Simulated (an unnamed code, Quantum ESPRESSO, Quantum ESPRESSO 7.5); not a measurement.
# 1T-CrSe2, 1 layer: simulated STM images

What would a tunnelling microscope show on 1T-CrSe2, 1 layer at either bias?

Calculated with Quantum ESPRESSO 7.5; plane-wave DFT, LDA, GBRV ultrasoft pseudopotentials (geometry and cross-check by the unnamed code with PAW datasets; geometry under PBE).

## Step 1: The structure

The cell holds 3 atoms: 2 Se and 1 Cr. Its edges and angles: a = 3.210 Å, b = 3.210 Å, c = 19.269 Å, α = 90.0°, β = 90.0°, γ = 120.0°. It derives from CrSe2. Vacuum lies along c.

Coordinates:

```cif
data_structure
_symmetry_space_group_name_H-M 'P 1'
_symmetry_Int_Tables_number 1
_cell_length_a 3.2100
_cell_length_b 3.2100
_cell_length_c 19.2687
_cell_angle_alpha 90.000
_cell_angle_beta 90.000
_cell_angle_gamma 120.000
_cell_volume 171.95
loop_
_atom_site_label
_atom_site_type_symbol
_atom_site_fract_x
_atom_site_fract_y
_atom_site_fract_z
_atom_site_occupancy
Se1 Se 0.66667 0.33333 0.41518 1
Cr2 Cr 0.00000 0.00000 0.50000 1
Se3 Se 0.33333 0.66667 0.58482 1
```

This sheet is a model structure: its symmetry is held, and its stability is not tested here.

## Step 2: Relaxation with the unnamed code

A relaxation in the unnamed code fixes the structure of this slab for the runs on it.

File input.yaml:

```yaml
crystal:
  lattice:
    - [3.21, 0.0, 0.0]
    - [-1.605, 2.7799415461, 0.0]
    - [0.0, 0.0, 19.2687251337]
  atoms:
    - { symbol: Se, position: [0.6666666667, 0.3333333333, 0.4151805553] }
    - { symbol: Cr, position: [0.0, 0.0, 0.5], spin: 3.0 }
    - { symbol: Se, position: [0.3333333333, 0.6666666667, 0.5848194447] }
magnetization:
  spin_polarized: true
kpoints:
  mp_grid: { grid: [12, 12, 1] }
hamiltonian:
  xc: pbe
scf:
  occupations: { method: fermi_dirac, width: 0.05 }
  convergence: { dr2_threshold: 1.0e-08 }
relax:
  f_tol: 0.02
output:
  write_potential: true
  write_density: true
  volumetric_format: npy
```

Started as:

```bash
$ dft run input.yaml --threads 4 --pin off --max-ram 8192MiB --backend cpu --events-out ev --progress --plain --runs-dir out
```

Numbers of over 12 decimals in the logs are rounded to 6 here.

The program printed:

```text
Engine: dft, aarch64-unknown-linux-gnu
Pseudopotentials: kind: paw
Pseudopotential: Se, paw, valence charge 16, recommended cutoff 420 eV (normal), Se.paw
Pseudopotential: Cr, paw, valence charge 14, recommended cutoff 420 eV (normal), Cr.paw
Functional definition: PBE
  parameter kappa = 0.804
  parameter beta = 0.066725
  exchange = pbe_x(kappa = kappa, mu = beta*pi^2/3)
  correlation = pbe_c(beta = beta)
Crystal: 3 atoms, lattice volume = 171.947 Å³
Basis set: ecut = 420 eV, 3437 PW (Γ), exchange–correlation on 48×48×270 points (8 copies of the dense FFT grid, shifted against one another)
Bands: 30, of which v1, the nominal top of the filled ones, is band 23 counted from 1 (22 counted from 0)
Symmetry: 12 space group operations
Space group: P-3m1 (ITA 164), of the structure as read, at distance tolerance 5.6e-5 Å
Magnetic group: BNS 164.85 (UNI 1315), of the structure as read, at distance tolerance 5.6e-5 Å
k-points: 19 of 144
Non-local potential: Se, projectors of the file, l = 0: 2, l = 1: 2, l = 2: 3, l = 3: 1
Non-local potential: Cr, projectors of the file, l = 0: 3, l = 1: 2, l = 2: 3, l = 3: 1
PAW form: soft (Blöchl's): semilocal exchange-correlation on the pseudo side does not see the compensation charge
PAW one-centre angular grid: Se, 590 points (default); XC on 64 Gauss nodes
PAW one-centre angular grid: Cr, 590 points (default); XC on 64 Gauss nodes
Initial density: superposition of atomic densities (neutral atoms: chi_scale 0, normalization atom)
Starting moments: Σ|m| = 3 μB on 1 of 3 sites
Initial wavefunctions: pseudopotential atomic-orbital guess
Functional: x = pbe(κ = 0.804, μ = 0.219515), c = pbe(β = 0.066725)
SCF iter   1: F=—  HF=-14318.061777 eV  |F-HF|=—  |Δ(HF+E_count)|=         —  Δρ=3.82e-2 (↑3.82e-2 ↓2.17e-2)  dr2=6.07e0  dr2_m=2.55e-1  M=2.077 μB ∫|m|=2.631 μB  β_m=0.30  ethr=3.10e-3  ⟨swp⟩=9.7  Hψ=5671  notcnv=0
Mixer restart at iter 1: flushing history
preconditioner: auto → LDOS  [metal: Δε(μ)=0.040 eV  Ē_g=9.482 eV  σ=0.050 eV  W_gap=0.20  n_scr=12 (ndim 8)  ℏωp=12.0 eV  f_vac=0.644  D(μ)=3.70/eV (n_scr^D=12)]
spin=Collinear: LDOS preconditioning applied to the charge; magnetization (m = ρ↑ − ρ↓) channel mixes plain (no charge-response kernel on spin).
SCF iter   2: F=—  HF=-14317.195549 eV  |F-HF|=—  |Δ(HF+E_count)|=   8.66e-1  Δρ=2.02e-2 (↑2.02e-2 ↓1.51e-2)  dr2=2.32e0  dr2_m=7.64e-2  M=2.151 μB ∫|m|=2.690 μB  β_m=0.48  ethr=3.10e-3  ⟨swp⟩=2.1  Hψ=1852  notcnv=0  defer=68
SCF iter   3: F=—  HF=-14316.941736 eV  |F-HF|=—  |Δ(HF+E_count)|=   2.54e-1  Δρ=5.08e-3 (↑2.70e-3 ↓5.08e-3)  dr2=7.58e-2  dr2_m=1.35e-2  M=2.213 μB ∫|m|=2.745 μB  β_m=0.59  ethr=3.10e-3  ⟨swp⟩=2.0  Hψ=1574  notcnv=0  defer=68
SCF iter   4: F=—  HF=-14316.971893 eV  |F-HF|=—  |Δ(HF+E_count)|=         —  Δρ=3.17e-3 (↑3.17e-3 ↓2.49e-3)  dr2=1.38e-3  dr2_m=1.22e-2  M=2.286 μB ∫|m|=2.834 μB  β_m=0.59  ethr=1.65e-4  ⟨swp⟩=2.8  Hψ=1960  notcnv=0  defer=72
SCF iter   5: F=—  HF=-14316.973323 eV  |F-HF|=—  |Δ(HF+E_count)|=   1.43e-3  Δρ=1.54e-3 (↑1.54e-3 ↓1.19e-3)  dr2=4.35e-4  dr2_m=2.88e-3  M=2.295 μB ∫|m|=2.844 μB  β_m=0.80  ethr=3.01e-6  ⟨swp⟩=2.3  Hψ=2148  notcnv=0  defer=72
SCF iter   6: F=—  HF=-14316.973514 eV  |F-HF|=—  |Δ(HF+E_count)|=   1.91e-4  Δρ=8.57e-5 (↑7.21e-5 ↓8.57e-5)  dr2=1.41e-5  dr2_m=3.71e-6  M=2.302 μB ∫|m|=2.851 μB  β_m=0.87  ethr=9.45e-7  ⟨swp⟩=2.4  Hψ=2132  notcnv=0  defer=72
SCF iter   7: F=—  HF=-14316.973541 eV  |F-HF|=—  |Δ(HF+E_count)|=   2.66e-5  Δρ=1.89e-5 (↑1.89e-5 ↓1.64e-5)  dr2=1.85e-6  dr2_m=1.55e-7  M=2.303 μB ∫|m|=2.852 μB  β_m=0.82  ethr=3.06e-8  ⟨swp⟩=4.0  Hψ=2465  notcnv=0  defer=72
SCF iter   8: F=—  HF=-14316.973541 eV  |F-HF|=—  |Δ(HF+E_count)|=   4.59e-7  Δρ=5.39e-6 (↑5.39e-6 ↓3.46e-6)  dr2=5.42e-8  dr2_m=1.59e-8  M=2.303 μB ∫|m|=2.852 μB  β_m=0.81  ethr=4.02e-9  ⟨swp⟩=2.0  Hψ=1979  notcnv=0  defer=72
SCF iter   9: F=—  HF=-14316.973541 eV  |F-HF|=—  |Δ(HF+E_count)|=   9.42e-8  Δρ=2.56e-6 (↑2.56e-6 ↓1.14e-6)  dr2=5.32e-9  dr2_m=4.45e-9  M=2.303 μB ∫|m|=2.852 μB  β_m=0.77  ethr=1.18e-10  ⟨swp⟩=2.8  Hψ=2114  notcnv=0  defer=72
SCF iter  10: F=—  HF=-14316.973541 eV  |F-HF|=—  |Δ(HF+E_count)|=   7.69e-9  Δρ=5.46e-7 (↑5.46e-7 ↓4.57e-7)  dr2=1.11e-9  dr2_m=1.57e-10  M=2.303 μB ∫|m|=2.852 μB  β_m=0.82  ethr=1.16e-11  ⟨swp⟩=2.6  Hψ=2093  notcnv=0  defer=72
SCF iter  11: F=-14316.973541 eV  HF=-14316.973541 eV  |F-HF|=2.04e-10  |Δ(HF+E_count)|=   1.87e-9  Δρ=2.40e-7 (↑1.21e-7 ↓2.40e-7)  dr2=2.74e-10  dr2_m=1.54e-11  M=2.303 μB ∫|m|=2.852 μB  ethr=2.41e-12  ⟨swp⟩=5.1  Hψ=5771  notcnv=0
SCF 1 converged in 11 iterations: F = -14316.973541 eV  dr2 = 2.74e-10
  greatest PAW one-centre occupation: 1.000 electrons in one spin orbital (limit 2), on the Cr atom at site 1 (counted from 0), in its partial waves of l = 0
relax step   1: F+E_penalty+E_count = -14316.97354132 eV  Δ(F+E_penalty+E_count) = +0.000e0 eV  max|allowed force component| = 1.951e-1 eV/Å  Δτ_max = 0.0000 Å  (11 SCF iters, accepted)
Initial density: handed on by an earlier stage of this run
Starting moments: Σ|m| = 3 μB on 1 of 3 sites; this step starts from the density that it was given
Initial wavefunctions: those handed on with the density
iter 1 solved again at ethr=1.99e-6 eV; its pass at ethr=3.10e-3 eV (dr2=9.13e-4 eV) is discarded
SCF iter   1: F=—  HF=-14316.976884 eV  |F-HF|=—  |Δ(HF+E_count)|=         —  Δρ=1.58e-3 (↑1.58e-3 ↓1.00e-3)  dr2=9.24e-4  dr2_m=2.43e-3  M=2.254 μB ∫|m|=2.797 μB  β_m=0.65  ethr=1.99e-6  ⟨swp⟩=2.0  Hψ=3732  notcnv=0  defer=74
preconditioner: auto → LDOS  [metal: Δε(μ)=0.055 eV  Ē_g=8.930 eV  σ=0.050 eV  W_gap=0.26  n_scr=8 (ndim 8)  ℏωp=12.0 eV  f_vac=0.655  D(μ)=3.52/eV (n_scr^D=10)]
spin=Collinear: LDOS preconditioning applied to the charge; magnetization (m = ρ↑ − ρ↓) channel mixes plain (no charge-response kernel on spin).
SCF iter   2: F=—  HF=-14316.977550 eV  |F-HF|=—  |Δ(HF+E_count)|=   6.66e-4  Δρ=3.72e-4 (↑3.72e-4 ↓2.82e-4)  dr2=1.60e-4  dr2_m=1.42e-4  M=2.259 μB ∫|m|=2.801 μB  β_m=0.56  ethr=1.99e-6  ⟨swp⟩=2.3  Hψ=1683  notcnv=0  defer=74
SCF iter   3: F=—  HF=-14316.977723 eV  |F-HF|=—  |Δ(HF+E_count)|=   1.73e-4  Δρ=1.65e-4 (↑1.65e-4 ↓9.62e-5)  dr2=2.66e-5  dr2_m=2.01e-5  M=2.257 μB ∫|m|=2.799 μB  β_m=0.59  ethr=3.47e-7  ⟨swp⟩=3.0  Hψ=1980  notcnv=0  defer=74
SCF iter   4: F=—  HF=-14316.977735 eV  |F-HF|=—  |Δ(HF+E_count)|=   1.14e-5  Δρ=2.58e-5 (↑2.30e-5 ↓2.58e-5)  dr2=3.23e-6  dr2_m=1.21e-7  M=2.258 μB ∫|m|=2.799 μB  β_m=0.69  ethr=5.78e-8  ⟨swp⟩=2.0  Hψ=1467  notcnv=0  defer=74
SCF iter   5: F=—  HF=-14316.977744 eV  |F-HF|=—  |Δ(HF+E_count)|=   9.12e-6  Δρ=1.06e-5 (↑1.06e-5 ↓6.06e-6)  dr2=1.89e-7  dr2_m=4.53e-8  M=2.257 μB ∫|m|=2.799 μB  β_m=0.66  ethr=7.02e-9  ⟨swp⟩=3.0  Hψ=2290  notcnv=0  defer=74
SCF iter   6: F=—  HF=-14316.977744 eV  |F-HF|=—  |Δ(HF+E_count)|=   5.54e-7  Δρ=2.66e-6 (↑2.66e-6 ↓2.20e-6)  dr2=1.60e-8  dr2_m=3.20e-9  M=2.257 μB ∫|m|=2.799 μB  β_m=0.77  ethr=4.12e-10  ⟨swp⟩=2.0  Hψ=1976  notcnv=0  defer=74
SCF iter   7: F=—  HF=-14316.977745 eV  |F-HF|=—  |Δ(HF+E_count)|=   9.85e-8  Δρ=1.33e-6 (↑1.33e-6 ↓8.66e-7)  dr2=9.19e-10  dr2_m=1.63e-9  M=2.257 μB ∫|m|=2.799 μB  β_m=0.78  ethr=3.49e-11  ⟨swp⟩=2.7  Hψ=1934  notcnv=0  defer=74
SCF iter   8: F=-14316.977745 eV  HF=-14316.977745 eV  |F-HF|=5.07e-10  |Δ(HF+E_count)|=   4.81e-9  Δρ=1.97e-7 (↑1.50e-7 ↓1.97e-7)  dr2=1.52e-10  dr2_m=2.22e-11  M=2.257 μB ∫|m|=2.799 μB  ethr=2.00e-12  ⟨swp⟩=5.7  Hψ=5971  notcnv=0
SCF 2 converged in 8 iterations: F = -14316.977745 eV  dr2 = 1.52e-10
relax step   2: F+E_penalty+E_count = -14316.97774460 eV  Δ(F+E_penalty+E_count) = -4.203e-3 eV  max|allowed force component| = 2.021e-2 eV/Å  Δτ_max = 0.0195 Å  (8 SCF iters, accepted)
SCF iter   1: F=—  HF=-14316.977808 eV  |F-HF|=—  |Δ(HF+E_count)|=         —  Δρ=1.92e-4 (↑1.92e-4 ↓1.23e-4)  dr2=1.26e-5  dr2_m=3.65e-5  M=2.251 μB ∫|m|=2.792 μB  β_m=0.65  ethr=2.56e-7  ⟨swp⟩=2.4  Hψ=2330  notcnv=0  defer=74
preconditioner: auto → LDOS  [metal: Δε(μ)=0.057 eV  Ē_g=8.932 eV  σ=0.050 eV  W_gap=0.27  n_scr=8 (ndim 8)  ℏωp=12.0 eV  f_vac=0.655  D(μ)=3.52/eV (n_scr^D=10)]
spin=Collinear: LDOS preconditioning applied to the charge; magnetization (m = ρ↑ − ρ↓) channel mixes plain (no charge-response kernel on spin).
SCF iter   2: F=—  HF=-14316.977786 eV  |F-HF|=—  |Δ(HF+E_count)|=   2.12e-5  Δρ=4.85e-5 (↑4.85e-5 ↓3.66e-5)  dr2=2.14e-6  dr2_m=2.50e-6  M=2.252 μB ∫|m|=2.792 μB  β_m=0.57  ethr=2.74e-8  ⟨swp⟩=2.4  Hψ=2068  notcnv=0  defer=74
SCF iter   3: F=—  HF=-14316.977789 eV  |F-HF|=—  |Δ(HF+E_count)|=   2.71e-6  Δρ=1.93e-5 (↑1.93e-5 ↓1.17e-5)  dr2=3.43e-7  dr2_m=2.92e-7  M=2.251 μB ∫|m|=2.792 μB  β_m=0.60  ethr=4.66e-9  ⟨swp⟩=3.0  Hψ=2011  notcnv=0  defer=74
SCF iter   4: F=—  HF=-14316.977789 eV  |F-HF|=—  |Δ(HF+E_count)|=   3.78e-7  Δρ=2.71e-6 (↑2.61e-6 ↓2.71e-6)  dr2=3.83e-8  dr2_m=1.11e-9  M=2.251 μB ∫|m|=2.792 μB  β_m=0.69  ethr=7.45e-10  ⟨swp⟩=2.0  Hψ=1474  notcnv=0  defer=74
SCF iter   5: F=—  HF=-14316.977790 eV  |F-HF|=—  |Δ(HF+E_count)|=   2.46e-7  Δρ=1.64e-6 (↑1.64e-6 ↓8.03e-7)  dr2=2.97e-9  dr2_m=1.54e-9  M=2.251 μB ∫|m|=2.792 μB  β_m=0.65  ethr=8.32e-11  ⟨swp⟩=3.2  Hψ=2367  notcnv=0  defer=74
SCF iter   6: F=-14316.977790 eV  HF=-14316.977790 eV  |F-HF|=4.07e-9  |Δ(HF+E_count)|=   1.69e-8  Δρ=3.96e-7 (↑3.96e-7 ↓2.67e-7)  dr2=5.35e-10  dr2_m=3.54e-11  M=2.251 μB ∫|m|=2.792 μB  ethr=6.46e-12  ⟨swp⟩=6.0  Hψ=6497  notcnv=0
SCF 3 converged in 6 iterations: F = -14316.977790 eV  dr2 = 5.35e-10
relax step   3: F+E_penalty+E_count = -14316.97778972 eV  Δ(F+E_penalty+E_count) = -4.512e-5 eV  max|allowed force component| = 2.713e-4 eV/Å  Δτ_max = 0.0022 Å  (6 SCF iters, accepted)
NSCF: frozen V_eff on 19 k-points
the band table was solved once a step of the walk had ended and its energy, with any forces and stress, was formed, with the checks that follow a solve (6886 applications of the Hamiltonian). They found nothing against the state; the energy, forces and stress were not computed again (output.eigenvalues in the input reference)
WARN: The output density's exchange-correlation potential varies sharply where the density is thin. Do not read a vacuum level from v_tot or v_xc, or from such a field of the output density. On a cell that repeats whose density bears no net charge and no dipole along the vacuum's axis use v_es (v_loc + v_h of the components); under efield.dipole_correction with no amplitude use v_es + v_field, which holds any externa [...]
SCF converged after 6 iterations
Magnetization: 2.2513 μB (24.1257 up, 21.8743 down)
Absolute magnetization: 2.7806 μB (∫|ρ↑−ρ↓|, with the PAW one-centre terms)
Spin contamination: 0.1636 ħ² per cell (⟨S²⟩ above its minimum at these occupations)
Per-site moments (μB) at R_I (Å): [(-0.096795, 1.013393), (2.246442, 1.013393), (-0.096795, 1.013393)]
Free energy (F): -14316.977790 eV
Harris-Foulkes:  -14316.977790 eV  (|F-HF|=4.07e-9)
Internal energy: -14316.949288 eV  (E = F + TS)
E sigma→0 (E₀):  -14316.963539 eV
Entropy (-TS):   -0.028502 eV (-9.501 meV/atom)
Fermi energy:    0.435762 eV
--- Per-component energies (eV) ---
  E_band       = -1424.520478
  E_kinetic    = 581.516192
  E_local      = -43977.418624  (includes V_loc(G=0)·N_el)
  E_nonlocal   = -1109.050816
  E_hartree    = 21629.998344
  E_xc         = -348.443481
  E_vxc        = -374.935044  (∫ρ·V_xc dr)
  E_paw        = -5019.911113  (= ΣΔE_a)
  E_vpaw       = 195.372685  (= ΣTr[D̂ρ^β])
  E_aug_tail   = -0.000782  (compensation charges beyond the density's cutoff)
  E_ewald      = 13926.360992
  E_smearing   = -0.028502  (= −TS)
  E_closure    = 0.000000  (closes the sum)
  Σ components = -14316.977790   (vs F -14316.977790, Δ=0.00e0)
--- Forces (eV/Å), atoms counted from 1 ---
  atom   1  Se    -0.00000000    -0.00000000     0.00027130
  atom   2  Cr    -0.00000000    -0.00000000     0.00000000
  atom   3  Se     0.00000000     0.00000000    -0.00027130
  max |Σ_I F_I| component: 5.78e-19 eV/Å
--- Band table (eV; the first three rows and the last of 38) ---
  k-point 0 ↑: bands = [... 19 lower, -1.9768, -0.9020, -0.7497, -0.7497, 1.9343, 1.9343, 3.6876, 3.6876, ... 3 higher]
  k-point 1 ↑: bands = [... 19 lower, -1.6133, -0.9617, -0.8382, -0.7955, 1.4412, 1.8805, 3.1028, 3.5639, ... 3 higher]
  k-point 2 ↑: bands = [... 19 lower, -1.8050, -1.2133, -1.0182, -0.8250, 0.7172, 1.6730, 2.1894, 3.3289, ... 3 higher]
  k-point 18 ↓: bands = [... 19 lower, -3.2536, -2.1284, -2.1284, 2.2877, 2.2877, 2.5647, 3.3130, 3.3130, ... 3 higher]
--- Relaxed structure (3 steps of the walk, 3 accepted, 0 SCFs on fresh bases) ---
  F+E_penalty+E_count = -14316.97778972 eV   max|allowed force component| = 2.713e-4 eV/Å
  atoms:
    - { symbol: Se, position: [0.666667, 0.333333, 0.416306] }
    - { symbol: Cr, position: [0, 0, 0.5] }
    - { symbol: Se, position: [0.333333, 0.666667, 0.583694] }
```

Elapsed: 8 s, on 4 threads of Arm Neoverse V2, shared host; peak memory 0.66 GiB.

Step by step:

```
step  energy less that of the first step (eV)  largest force component (eV/Å)
   1                                   0.0000                          0.1951
   2                                  -0.0042                          0.0202
   3                                  -0.0042                          0.0003
```

The atoms that moved most (Å):

```
atom     dx     dy      dz  length
 Se1  0.000  0.000   0.022   0.022
 Se3  0.000  0.000  -0.022   0.022
```

The relaxed structure:

```xyz
3
Lattice="3.2100 0.0000 0.0000 -1.6050 2.7799 0.0000 0.0000 0.0000 19.2687" Properties=species:S:1:pos:R:3
Se    1.6050    0.9266    8.0217
Cr    0.0000    0.0000    9.6344
Se    0.0000    1.8533   11.2470
```

The relaxation lowers the energy by 1 meV an atom.

This step gave:

- free energy: -14316.9778 eV
- energy at zero smearing: -14316.9635 eV
- smearing term TS: 0.02850 eV
- Fermi energy: 0.4358 eV
- magnetization: 2.251 μB
- absolute magnetization: 2.781 μB
- site moments: -0.09679, 2.246, -0.09679 μB
- symmetry operations: 12

[end of part 1 of 4]

[Logs are printed without paths, hosts, clocks, repeated set-up lines and the standing remarks that a program may print on its own settings, such as how far it seeks lower states.]

[Hosts, paths, dates, database ids (printed as entryN), source tags and the programs' standing remarks are cut or masked in the printed files.]

[Maps of the electrostatic potential energy from the unnamed code leave out the sawtooth potential of an applied field or a dipole correction, so their vacuum need not be flat; planar profiles and work functions include it.]
